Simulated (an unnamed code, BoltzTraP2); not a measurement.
## Strain and the band edges of BeBi2C (invented, chalcopyrite type): cost of one run

unnamed code; DFT PBEsol, scalar-relativistic, plane waves, PAW. The cell holds 8 atoms.

The input, input.yaml:

```yaml
crystal:
  lattice:
    - [-2.7711633149, 2.7850887587, 5.4497181371]
    - [2.7711633149, -2.7850887587, 5.4497181371]
    - [2.7711633149, 2.7850887587, -5.4497181371]
  atoms:
    - { symbol: Be, position: [0.0, 0.0, 0.0] }
    - { symbol: Be, position: [0.75, 0.25, 0.5] }
    - { symbol: C, position: [0.5, 0.5, 0.0] }
    - { symbol: C, position: [0.25, 0.75, 0.5] }
    - { symbol: Bi, position: [0.375, 0.8543750501, 0.9793750501] }
    - { symbol: Bi, position: [0.875, 0.3956249499, 0.0206249499] }
    - { symbol: Bi, position: [0.1456249499, 0.125, 0.5206249499] }
    - { symbol: Bi, position: [0.6043750501, 0.625, 0.4793750501] }
kpoints:
  mp_grid: { grid: [8, 8, 8] }
hamiltonian:
  xc: pbesol
scf:
  occupations: { method: fermi_dirac, width: 0.025 }
  n_extra_bands: 10
output:
  forces: true
  stress: true
  eigenvalues: true
  eigenstates:
    kpoints:
      - [0.0, 0.0, 0.0]
      - [0.5, 0.5, 0.0]
      - [0.0, 0.0, 0.5]
      - [0.298871952, 0.298871952, 0.424297024]
      - [0.022040928, -0.424297024, -0.298871952]
      - [0.298871952, 0.298871952, -0.022040928]
      - [-0.424297024, 0.022040928, -0.298871952]
      - [0.0, 0.0, 0.0]
  write_potential: true
  volumetric_format: npy
relax:
  adjacent_minimum: "off"
  f_tol: 0.002
  max_steps: 30
```

The run is started by

```
> dft run input.yaml --threads 4 --pin off --max-ram 9216MiB --backend cpu --events-out ev --progress --plain --runs-dir out
```

The cutoff in use is 420 eV. For reference, a run of the same kind (8 atoms, 59 k-points, 46 bands and 3,379 plane waves; 19 SCF cycles) took 22 s and 0.81 GiB on the same hardware.

**Question.** How long does this run take on 4 threads of Intel Xeon Platinum 8488C (Sapphire Rapids), shared host, and how much memory does it need?

A cutoff of 420 eV is a sphere of radius 10.5 Å⁻¹, so a cell of 168 Å³ holds about V·G³/6π² = 3,288 plane waves. At two electrons a band, the 72 electrons need 36 bands, and 10 more are carried. Symmetry cuts the 8×8×8 mesh from 512 to 95 points. The run has 95 k-points, 46 bands and 3,299 plane waves. Taking the work of a cycle as k-points × spins × bands × plane waves, that is 1.6 times the reference, or 34 s at the reference's 19 cycles. The run needed 26 SCF cycles over 4 ionic steps, which makes it about 47 s. One copy of the wavefunctions takes 0.21 GiB at 16 bytes a coefficient, against 0.14 GiB in the reference; grids, projectors and work arrays come on top. Measured: about 44 s, with a peak of 0.94 GiB. The estimate holds within 25 %.

[Launcher and loader lines and one remark on files are left out of these logs.]

[Logs are printed without paths, hosts, clocks, repeated set-up lines and the standing remarks that a program may print on its own settings, such as how far it seeks lower states.]

[Hosts, paths, dates, database ids (printed as entryN), source tags and the programs' standing remarks are cut or masked in the printed files.]
